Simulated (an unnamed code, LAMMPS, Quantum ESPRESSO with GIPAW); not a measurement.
# B12K6O21: from melt to NMR spectrum, part 2 of 3

LAMMPS, the unnamed code and Quantum ESPRESSO with GIPAW; PBE.

So far: Making the glass; Relaxation by DFT.

## (3) Electric field gradients

Nuclei with spin above ½ feel the field gradient, which sets the width and offset of their lines. It is a ground-state property, so one SCF run gives it.

This step: DFT, PBE, plane waves, PAW, scalar-relativistic, field gradients; PAW set soft_1, on the relaxed atoms.

File input.yaml:

```yaml
crystal:
  lattice:
    - [7.54667245, -0.08731564, -0.20578891]
    - [-0.08731564, 7.91583331, -0.16083904]
    - [-0.20578891, -0.16083904, 7.97351785]
  atoms:
    - { symbol: B, position: [0.54426681, 0.74146927, 0.61793916] }
    - { symbol: B, position: [0.61738332, 0.47886892, 0.1806828] }
[... 31 atom lines left out ...]
    - { symbol: O, position: [0.33965498, 0.45148433, 0.81039519] }
    - { symbol: O, position: [0.63175836, 0.30936543, 0.56969049] }
    - { symbol: O, position: [0.63213045, 0.89237375, 0.68772043] }
    - { symbol: O, position: [0.34536822, 0.93647212, 0.14547947] }
    - { symbol: O, position: [0.93359998, 0.82589284, 0.3748284] }
    - { symbol: O, position: [0.3829726, 0.72892958, 0.54894675] }
  symmetry: { detect: false }
kpoints:
  mp_grid: { grid: [2, 2, 2] }
scf:
  occupations: { method: fixed }
hamiltonian:
  xc: pbe
  pseudopotentials: { kind: paw, frozen_core: stored, paw: { folder: soft_1 } }
output:
  forces: true
  stress: true
  efg: { quadrupole_moments_barn: { B: 0.04059, K: 0.0603, O: -0.02558 } }
  write_density: true
  write_potential: true
  elf: true
  volumetric_format: npy
```

The run is started by

```sh
> dft run input.yaml --threads 4 --pin off --max-ram 14336MiB --backend cpu --events-out ev --progress --plain --runs-dir out
```

Output:

```text
[... set-up, SCF cycles and energies left out ...]
--- PAW observables at the nuclei: V_zz in 10²¹ V/m², potentials from the cell's mean, atoms counted from 1 ---
  atom   1  B  V_zz =    +2.246065   η = 0.7125   by run symmetry: not_imposed   C_q = +2.2044 MHz
            electrostatic potential = -320.996969 V   contact ρ = none
  atom   2  B  V_zz =    +0.953285   η = 0.4770   by run symmetry: not_imposed   C_q = +0.9356 MHz
            electrostatic potential = -319.398239 V   contact ρ = none
  atom   3  B  V_zz =    -0.516947   η = 0.5172   by run symmetry: not_imposed   C_q = -0.5074 MHz
            electrostatic potential = -319.599132 V   contact ρ = none
  atom   4  B  V_zz =    +2.164502   η = 0.9145   by run symmetry: not_imposed   C_q = +2.1244 MHz
            electrostatic potential = -320.677689 V   contact ρ = none
  atom   5  B  V_zz =    +2.182664   η = 0.4360   by run symmetry: not_imposed   C_q = +2.1422 MHz
            electrostatic potential = -319.115915 V   contact ρ = none
  atom   6  B  V_zz =    +2.300665   η = 0.2432   by run symmetry: not_imposed   C_q = +2.2580 MHz
            electrostatic potential = -320.408601 V   contact ρ = none
  atom   7  B  V_zz =    +2.027195   η = 0.5743   by run symmetry: not_imposed   C_q = +1.9896 MHz
            electrostatic potential = -319.522276 V   contact ρ = none
  atom   8  B  V_zz =    +2.494116   η = 0.2169   by run symmetry: not_imposed   C_q = +2.4479 MHz
            electrostatic potential = -320.406328 V   contact ρ = none
  atom   9  B  V_zz =    -0.186553   η = 0.2281   by run symmetry: not_imposed   C_q = -0.1831 MHz
            electrostatic potential = -318.748439 V   contact ρ = none
  atom  10  B  V_zz =    -1.019380   η = 0.8007   by run symmetry: not_imposed   C_q = -1.0005 MHz
            electrostatic potential = -318.970564 V   contact ρ = none
  atom  11  B  V_zz =    +2.252308   η = 0.0918   by run symmetry: not_imposed   C_q = +2.2106 MHz
            electrostatic potential = -319.613537 V   contact ρ = none
  atom  12  B  V_zz =    +2.877448   η = 0.4187   by run symmetry: not_imposed   C_q = +2.8241 MHz
            electrostatic potential = -319.662476 V   contact ρ = none
  atom  13  K  V_zz =    -2.667353   η = 0.7451   by run symmetry: not_imposed   C_q = -3.8891 MHz
            electrostatic potential = -2064.393874 V   contact ρ = none
  atom  14  K  V_zz =    +3.907571   η = 0.9104   by run symmetry: not_imposed   C_q = +5.6974 MHz
            electrostatic potential = -2063.660820 V   contact ρ = none
  atom  15  K  V_zz =    +2.116063   η = 0.9050   by run symmetry: not_imposed   C_q = +3.0853 MHz
            electrostatic potential = -2064.785570 V   contact ρ = none
  atom  16  K  V_zz =    +2.421072   η = 0.8635   by run symmetry: not_imposed   C_q = +3.5300 MHz
            electrostatic potential = -2064.069877 V   contact ρ = none
  atom  17  K  V_zz =    -2.746167   η = 0.9149   by run symmetry: not_imposed   C_q = -4.0040 MHz
            electrostatic potential = -2064.793125 V   contact ρ = none
  atom  18  K  V_zz =    +1.979069   η = 0.9459   by run symmetry: not_imposed   C_q = +2.8856 MHz
            electrostatic potential = -2064.334028 V   contact ρ = none
  atom  19  O  V_zz =   +12.548561   η = 0.4039   by run symmetry: not_imposed   C_q = -7.7616 MHz
            electrostatic potential = -620.017696 V   contact ρ = none
  atom  20  O  V_zz =   +11.000867   η = 0.7998   by run symmetry: not_imposed   C_q = -6.8043 MHz
            electrostatic potential = -619.323341 V   contact ρ = none
  atom  21  O  V_zz =    +9.575558   η = 0.6032   by run symmetry: not_imposed   C_q = -5.9227 MHz
            electrostatic potential = -619.532625 V   contact ρ = none
  atom  22  O  V_zz =   +12.515145   η = 0.9081   by run symmetry: not_imposed   C_q = -7.7409 MHz
            electrostatic potential = -619.054293 V   contact ρ = none
  atom  23  O  V_zz =   +12.522475   η = 0.6287   by run symmetry: not_imposed   C_q = -7.7454 MHz
            electrostatic potential = -619.361706 V   contact ρ = none
  atom  24  O  V_zz =   -10.418720   η = 0.8002   by run symmetry: not_imposed   C_q = +6.4442 MHz
            electrostatic potential = -619.577184 V   contact ρ = none
  atom  25  O  V_zz =   +10.716609   η = 0.8685   by run symmetry: not_imposed   C_q = -6.6285 MHz
[...]
atom  26  O  V_zz =   +10.436179   η = 0.2325   by run symmetry: not_imposed   C_q = -6.4550 MHz
[...]
atom  27  O  V_zz =   +11.120801   η = 0.5312   by run symmetry: not_imposed   C_q = -6.8785 MHz
[...]
atom  28  O  V_zz =   +11.989379   η = 0.2398   by run symmetry: not_imposed   C_q = -7.4157 MHz
[...]
atom  29  O  V_zz =   +10.780467   η = 0.7844   by run symmetry: not_imposed   C_q = -6.6680 MHz
[...]
atom  30  O  V_zz =   +10.439167   η = 0.5616   by run symmetry: not_imposed   C_q = -6.4569 MHz
[...]
atom  31  O  V_zz =   +11.370779   η = 0.6584   by run symmetry: not_imposed   C_q = -7.0331 MHz
[...]
atom  32  O  V_zz =   +11.725978   η = 0.6261   by run symmetry: not_imposed   C_q = -7.2528 MHz
            electrostatic potential = -619.300480 V   contact ρ = none
  atom  33  O  V_zz =   +10.665442   η = 0.8999   by run symmetry: not_imposed   C_q = -6.5968 MHz
            electrostatic potential = -619.098094 V   contact ρ = none
  atom  34  O  V_zz =   +12.291284   η = 0.2044   by run symmetry: not_imposed   C_q = -7.6024 MHz
            electrostatic potential = -618.173482 V   contact ρ = none
  atom  35  O  V_zz =    +9.818906   η = 0.5924   by run symmetry: not_imposed   C_q = -6.0732 MHz
            electrostatic potential = -619.434304 V   contact ρ = none
  atom  36  O  V_zz =    +9.550916   η = 0.5155   by run symmetry: not_imposed   C_q = -5.9074 MHz
            electrostatic potential = -619.412479 V   contact ρ = none
  atom  37  O  V_zz =   +11.845048   η = 0.6800   by run symmetry: not_imposed   C_q = -7.3264 MHz
            electrostatic potential = -619.278245 V   contact ρ = none
  atom  38  O  V_zz =    -7.013021   η = 0.2883   by run symmetry: not_imposed   C_q = +4.3377 MHz
            electrostatic potential = -620.720220 V   contact ρ = none
  atom  39  O  V_zz =    -7.805566   η = 0.2346   by run symmetry: not_imposed   C_q = +4.8279 MHz
            electrostatic potential = -621.073296 V   contact ρ = none
--- Band table (eV; the first three rows and the last of 8) ---
[...]
```

It took 23 s on 4 threads of Arm Neoverse V1, shared host; peak memory 1.7 GiB; 90 s of CPU time.

The largest coupling is 7.8 MHz, on O19 (bridging B-O-B).

ELF in the ac plane at fractional y = 0.741, with atoms of B and K and O within 0.2 Å of it. It is the smooth field of the valence electrons, not physical close to the nuclei.

Ten even steps from '0' (0.00) to '9' (0.87), each cell a mean:
```
102798884100005997997
003896586200005998996
003897786200002799983
001699974100000257640
000267631001100001100
542001000122211000002
886200135542321110016
998302688850132210027
897204998970132110026
454106975894222100002
010016987886310000110
310003799864100013566
840000145531000246789
840133101100012336889
721588520000123213788
402799730001223212566
102799620001222343333
002565200000111233210
000121000000000010000
000000000011000012210
000122200022000378873
001478741012002899996
```
Columns run along a (7.5 Å), rows up along c (8.0 Å). Atoms in or near the plane, at fractional coordinates: B at (0.54, 0.62), B at (0.78, 0.30), K at (0.83, 0.95), O at (0.27, 0.91), O at (0.38, 0.55).

Valence density in the ac plane at fractional y = 0.741, with atoms of B and K and O within 0.2 Å of it. It is the smooth field of the valence electrons, not physical close to the nuclei.

Ten steps, logarithmic in the rise over the least value, from '_' (0.0 e/Å³) to '@' (7.0 e/Å³), each cell a mean:
```
..__..--**%%%%**--::..______--**%%%%%%##--
____..==##@@@@##==::..______--**%%%%%%**--
____..==##@@@@**==..________::==**##**==::
____..--++##**==::..________..::--==--::__
__......::----::..____................____
::::::..............::::--::::....______..
====--::..__..::------======--::..____..--
++++==::....--==++++++========::..____..--
++++==::..::++##%%##**======--::..____..--
----::....--**@@@@%%**==----::..______..::
::::..__..--**%%@@##++--::....______....::
::..______::==++**++--::..______..::::----
--::..__....::----::..______....::--==++++
==::..::::--::....________..::--====++****
--::::--==++--::________..::--====++++++++
::..::==++**==::______....--==++==++====--
....::==++++==::______..::----======--::..
____..::----::..______....::::------::..__
______....::....____..........::::....____
__________................__....::::::..__
________..::::............__..::++++++--..
______..--====--::......____::++##%%##**--
```
Columns run along a (7.5 Å), rows up along c (8.0 Å). Atoms in or near the plane, at fractional coordinates: B at (0.54, 0.62), B at (0.78, 0.30), K at (0.83, 0.95), O at (0.27, 0.91), O at (0.38, 0.55).

## (4) The SCF step for GIPAW

The magnetic response is built on the occupied wave functions of its own program, converged tightly since errors pass straight into the currents. One k-point at (¼, ¼, ¼) stands for the zone, which converges faster than Γ at the same cost.

A patched development version of Quantum ESPRESSO. The PAW files were made with ld1.x from the pslibrary 1.0.0 recipes, with GIPAW reconstruction switched on.

File scf.in:

```
&control
  calculation = 'scf'
  prefix = 'x'
  outdir = './tmp/'
  pseudo_dir = './'
/
&system
  ibrav = 0
  nat = 39
  ntyp = 3
  ecutwfc = 50
  ecutrho = 330
  nbnd = 108
  nosym = .true.
/
&electrons
  conv_thr = 1.0d-09
  mixing_beta = 0.7
  electron_maxstep = 100
/
ATOMIC_SPECIES
  B 10.810 B.pbe-n-kjpaw_psl.1.0.0-gipaw.UPF
  K 39.098 K.pbe-spn-kjpaw_psl.1.0.0-gipaw.UPF
  O 15.999 O.pbe-n-kjpaw_psl.1.0.0-gipaw.UPF
CELL_PARAMETERS angstrom
  7.54667245 -0.08731564 -0.20578891
  -0.08731564 7.91583331 -0.16083904
  -0.20578891 -0.16083904 7.97351785
ATOMIC_POSITIONS crystal
  B 0.54426681 0.74146927 0.61793916
  B 0.61738332 0.47886892 0.18068280
  B 0.77820691 0.28441620 0.94828412
  B 0.77984289 0.76599952 0.30237417
  B 0.26740847 0.33246184 0.69362291
  B 0.58518044 0.01332171 0.80560262
  B 0.37554991 0.59028671 0.92545259
  B 0.68181063 0.44214935 0.67843344
  B 0.29549616 0.91295980 0.96005797
  B 0.48923416 0.30525135 0.43866848
  B 0.49545549 0.97996267 0.25139680
  B 0.06538057 0.15158819 0.88858282
  K 0.22542974 0.64044921 0.26767438
  K 0.04009490 0.63613243 0.63115716
  K 0.33361528 0.25890518 0.08568624
  K 0.82505287 0.76178781 0.95396377
  K 0.21333075 0.99284638 0.51929614
  K 0.85225446 0.16228844 0.34128657
  O 0.49685430 0.42885974 0.31354264
  O 0.49438879 0.57936257 0.05638820
  O 0.77736797 0.42161625 0.82732163
  O 0.64434038 0.88132960 0.24970384
  O 0.48712656 0.12182697 0.35656158
  O 0.97215437 0.24838875 0.99835478
  O 0.66844178 0.61062454 0.63914542
  O 0.76104755 0.59648873 0.24631525
  O 0.71742423 0.12096077 0.86579235
  O 0.68497462 0.32885176 0.09727865
  O 0.31072473 0.31678824 0.52878933
  O 0.26927045 0.73012569 0.90678044
  O 0.13124041 0.22413471 0.74264218
  O 0.41750462 0.01131774 0.86597560
  O 0.11480290 -0.00990609 0.92788328
  O 0.33965498 0.45148433 0.81039519
  O 0.63175836 0.30936543 0.56969049
  O 0.63213045 0.89237375 0.68772043
  O 0.34536822 0.93647212 0.14547947
  O 0.93359998 0.82589284 0.37482840
  O 0.38297260 0.72892958 0.54894675
K_POINTS crystal
  1
  0.25 0.25 0.25 1
```

The run is started by

```sh
> mpirun -np 4 pw.x -in scf.in > scf.out
```

Output:

```text
bravais-lattice index     =            0
     lattice parameter (alat)  =      14.2674  a.u.
     unit-cell volume          =    3210.3621 (a.u.)^3
     number of atoms/cell      =           39
     number of atomic types    =            3
     number of electrons       =       216.00
     number of Kohn-Sham states=          108
     kinetic-energy cutoff     =      50.0000  Ry
     charge density cutoff     =     330.0000  Ry
     scf convergence threshold =      1.0E-09
     mixing beta               =       0.7000
     number of iterations used =            8  plain     mixing
     Exchange-correlation= SLA-PW-PBX-PBC
                           (   1   4   3   4   0   0   0)
[...]
B                 3.00    10.81000     B ( 1.00)
     K                 9.00    39.09800     K ( 1.00)
     O                 6.00    15.99900     O ( 1.00)

     No symmetry found
[...]
number of k points=     1
[...]
Dense  grid:   325035 G-vectors     FFT dimensions: (  90,  90,  90)

     Smooth grid:   153287 G-vectors     FFT dimensions: (  72,  72,  72)

     Check: negative core charge=   -0.000004

     Initial potential from superposition of free atoms

     starting charge     215.8836, renormalised to     216.0000
     Starting wfcs are  180 randomized atomic wfcs

     Self-consistent Calculation

     iteration #  1     ecut=    50.00 Ry     beta= 0.70
     Davidson diagonalization with overlap
     ethr =  1.00E-02,  avg # of iterations =  2.0

     total energy              =   -1689.50146857 Ry
     estimated scf accuracy    <       7.58519755 Ry

     iteration #  2     ecut=    50.00 Ry     beta= 0.70
     Davidson diagonalization with overlap
     ethr =  3.51E-03,  avg # of iterations =  6.0

     total energy              =   -1692.93136880 Ry
     estimated scf accuracy    <       5.24773110 Ry

     iteration #  3     ecut=    50.00 Ry     beta= 0.70
     Davidson diagonalization with overlap
     ethr =  2.43E-03,  avg # of iterations =  2.0

     total energy              =   -1692.78413901 Ry
     estimated scf accuracy    <       1.03665771 Ry

     iteration #  4     ecut=    50.00 Ry     beta= 0.70
     Davidson diagonalization with overlap
     ethr =  4.80E-04,  avg # of iterations =  6.0

     negative rho (up, down):  5.364E-07 0.000E+00

     total energy              =   -1693.68464044 Ry
     estimated scf accuracy    <       1.09461448 Ry

     iteration #  5     ecut=    50.00 Ry     beta= 0.70
     Davidson diagonalization with overlap
     ethr =  4.80E-04,  avg # of iterations =  2.0

     negative rho (up, down):  7.310E-04 0.000E+00

     total energy              =   -1693.57782770 Ry
     estimated scf accuracy    <       0.23770389 Ry

     iteration #  6     ecut=    50.00 Ry     beta= 0.70
     Davidson diagonalization with overlap
     ethr =  1.10E-04,  avg # of iterations = 14.0

     negative rho (up, down):  1.635E-04 0.000E+00

     total energy              =   -1693.80715042 Ry
     estimated scf accuracy    <       0.96898137 Ry

[...]
negative rho (up, down):  1.283E-04 0.000E+00

[...]
negative rho (up, down):  3.451E-05 0.000E+00

[...]
negative rho (up, down):  9.597E-06 0.000E+00

[...]
total energy              =   -1693.84404798 Ry
[...]
iteration # 29     ecut=    50.00 Ry     beta= 0.70
     Davidson diagonalization with overlap
     ethr =  1.33E-12,  avg # of iterations =  8.0

     negative rho (up, down):  7.841E-05 0.000E+00

     total energy              =   -1693.84404798 Ry
     estimated scf accuracy    <          5.3E-09 Ry

     iteration # 30     ecut=    50.00 Ry     beta= 0.70
     Davidson diagonalization with overlap
     ethr =  1.33E-12,  avg # of iterations =  2.0

     negative rho (up, down):  7.837E-05 0.000E+00

     total energy              =   -1693.84404798 Ry
     estimated scf accuracy    <          3.0E-09 Ry

     iteration # 31     ecut=    50.00 Ry     beta= 0.70
     Davidson diagonalization with overlap
     ethr =  1.33E-12,  avg # of iterations =  7.0

     negative rho (up, down):  7.838E-05 0.000E+00

     End of self-consistent calculation
     [one-electron energies left out]

!    total energy              =   -1693.84404798 Ry
     total all-electron energy =    -10985.933063 Ry
     estimated scf accuracy    <          2.8E-10 Ry

     The total energy is the sum of the following terms:
     one-electron contribution =    -516.13563502 Ry
     hartree contribution      =     373.98056700 Ry
     xc contribution           =    -262.03984865 Ry
     ewald contribution        =    -693.52793222 Ry
     one-center paw contrib.   =    -596.12119909 Ry

     convergence has been achieved in  31 iterations
[...]
JOB DONE.
```

(Part 2 of 3 ends here.)

[Banner, clock, file and message-heading lines were taken out of the pw.x and gipaw.x logs.]

[Logs are printed without paths, hosts, clocks, repeated set-up lines and the standing remarks that a program may print on its own settings, such as how far it seeks lower states.]

[Hosts, paths, dates, database ids (printed as entryN), source tags and the programs' standing remarks are cut or masked in the printed files.]

[Where a shifted k mesh is named, it is that of the shielding runs; field gradients and relaxations by the unnamed code can have run on the unshifted mesh.]

[This study's Quantum ESPRESSO runs used a patched development version (8.0dev).]
